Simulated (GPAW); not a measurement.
## carbon nanotube (4, 4); Cl on top of one C, which is raised by 0.35 Å: current against bias, fitted and tested on a withheld row

System: carbon nanotube (4, 4); Cl on top of one C, which is raised by 0.35 Å, 192 C and 1 Cl in the cell. Cell as run: a = 13.424, b = 13.424, c = 29.514 Å, angles 90.0, 90.0, 90.0°, 193 atoms.

Method: GPAW LCAO, PAW setups; Landauer transmission from Green's functions with principal layers (ASE), zero bias; GPAW LCAO, PAW setups; Landauer transmission from Green's functions with principal layers (ASE), zero bias (GPAW 26.7.0). Settings shared by all rows: szp(dzp) basis, PBE, grid spacing 0.2 Å, smearing width 0.1 eV, energies (-2, 2, 0.05) eV, broadening 0.0001 eV, 1×1×3 SCF mesh, 15 k-points along the leads, period 7.37854 Å, temperature 200 K, collinear spin, repeats 2, starting moments on C, summing to 1.5 μB. The geometry was built from estimated bond lengths and not relaxed, so the numbers describe this model structure. The currents use the zero-bias T(E) throughout, which holds only while the bias is small against the distance to the nearest feature. One magnetic start was tried; another order may lie lower.

Current through one cell, from the zero-bias transmission. not self-consistent under bias; the bias window is split evenly.

Results; the value marked ? is withheld:

```csv
bias (V),current (μA)
0.1,10.6
0.2,21.2
0.5,52.9
1,?
1.5,162.4
2,224.8
```

Q: Choose a law, fit it, and give the withheld current (bias = 1 V).

**Law.** With a transmission fixed at zero bias and a window split evenly, the current is odd in the bias: the first term is the conductance and the next ones follow the change of the transmission across the window. In symbols, I = c1 V + c3 V³ + c5 V⁵, with current in μA.

**Fit.** Least squares on 5 rows gives c1 = 105.732, c3 = 0.42986 and c5 = 0.30927.

```
bias (V)  computed     fit  computed − fit
     0.1      10.6   10.57            0.03
     0.2      21.2   21.15            0.05
     0.5      52.9   52.93           -0.03
     1.5     162.4  162.40            0.00
       2     224.8  224.80            0.00
```

In this fit the linear term is a conductance of 1.36 G₀ (G₀ = 77.48 μS).

**Prediction.** At bias = 1 V the law predicts 106.47 μA. The computed value is 106.0 μA, 0.47 below the prediction (0.4 % of it). The row lies between fitted rows, so this is an interpolation. The miss is 17 times the rms residual of the fit, 0.03.

The run (GPAW, transmission, PBE, LCAO, spin-polarised, C192Cl, 193 atoms, k-mesh 1×1×3, basis szp(dzp), transverse mesh 1×1) took 77 min on 1 thread of Arm Neoverse V1, shared host.

[Logs are printed without paths, hosts, clocks, repeated set-up lines and the standing remarks that a program may print on its own settings, such as how far it seeks lower states.]

[Hosts, paths, dates, database ids (printed as entryN), source tags and the programs' standing remarks are cut or masked in the printed files.]
